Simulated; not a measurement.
# WS2 monolayer (1T), mode at q = (0, -0.5, 0) of 212.0i cm⁻¹, pattern of space group no. 11: energy from the parent against largest atomic shift, fitted and tested on a withheld row

System: WS2 monolayer (1T), mode at q = (0, -0.5, 0) of 212.0i cm⁻¹, pattern of space group no. 11, 2 W and 4 S in the cell. Cell as run: a = 3.145, b = 5.448, c = 29.504 Å, angles 90.0, 90.0, 90.0°, 6 atoms. From the study “WS2 monolayer (1T): following an unstable mode”.

Method: DFT PBEsol, scalar-relativistic, plane waves, PAW; PAW set soft_1. Settings shared by all rows: cutoff 420 eV, Methfessel-Paxton occupations, smearing width 0.2 eV. Each path keeps the symmetry of its pattern, so a lower phase may lie along a pattern not tried. In a sheet or slab the interpolated bending branch near Γ is rough, since the rotational sum rule isn't imposed. Spin-orbit coupling is left out, which can matter for the heavy elements here. The starting cell was built on a prototype and not taken from a measurement.

Computed values, one withheld:

```
largest atomic shift (Å)  energy from the parent (meV/atom)
                       0                                0.0
                    0.04                               -8.3
                    0.08                              -26.5
                    0.14                                  ?
                    0.22                              -78.5
                    0.32                              -40.3
                    0.45                              220.0
```

Q: Fit the rows given and predict the energy from the parent at largest atomic shift = 0.14 Å.

**Law.** Measured from the parent, where it is zero, the energy is expanded in even powers of the amplitude, as for a mode whose two signs are alike. In symbols, E = c2 u² + c4 u⁴ + c6 u⁶, with energy from the parent in meV/atom.

**Fit.** Least squares on 5 rows gives c2 = -3128.16, c4 = 32896 and c6 = -59679.1.

```
largest atomic shift (Å)  computed     fit  computed − fit
                    0.04      -8.3   -4.92           -3.38
                    0.08     -26.5  -18.69           -7.81
                    0.22     -78.5  -81.11            2.61
                    0.32     -40.3  -39.46           -0.84
                    0.45     220.0  219.93            0.07
```

The quadratic term is negative, so the parent is unstable along this mode; the fit's minimum lies at u = 0.237 Å, 82.5 meV/atom down.

**Prediction.** At largest atomic shift = 0.14 Å the law predicts -49.12 meV/atom. The computed value is -54.5 meV/atom, 5.38 below the prediction (10.9 % of it). The row lies between fitted rows, so this is an interpolation. The miss is 1.3 times the rms residual of the fit, 4.00.

Measured cost of this study's runs, whether or not they are used above (PBEsol, WS2, cutoff 420 eV), all on 4 threads of Arm Neoverse V1, shared host:

| run | atoms | k-mesh | q-mesh | runs | wall time |
| --- | --- | --- | --- | --- | --- |
| SCF | 3 | 6×6×1 | – | 1 | 1.6 s |
| cell relaxation | 3 | 9×9×1 | – | 1 | 6.5 s |
| cell relaxation | 3 | 15×15×1 | – | 1 | 10 s |
| cell relaxation | 3 | 18×18×1 | – | 1 | 13 s |
| DFPT phonons | 3 | 18×18×1 | – | 1 | 83 s |
| DFPT phonons | 3 | 18×18×1 | 6×6×1 | 1 | 22 min |
| SCF | 6 | 12×8×1 | – | 7 | 11 to 18 s each |

[Logs are printed without paths, hosts, clocks, repeated set-up lines and the standing remarks that a program may print on its own settings, such as how far it seeks lower states.]

[Hosts, paths, dates, database ids (printed as entryN), source tags and the programs' standing remarks are cut or masked in the printed files.]
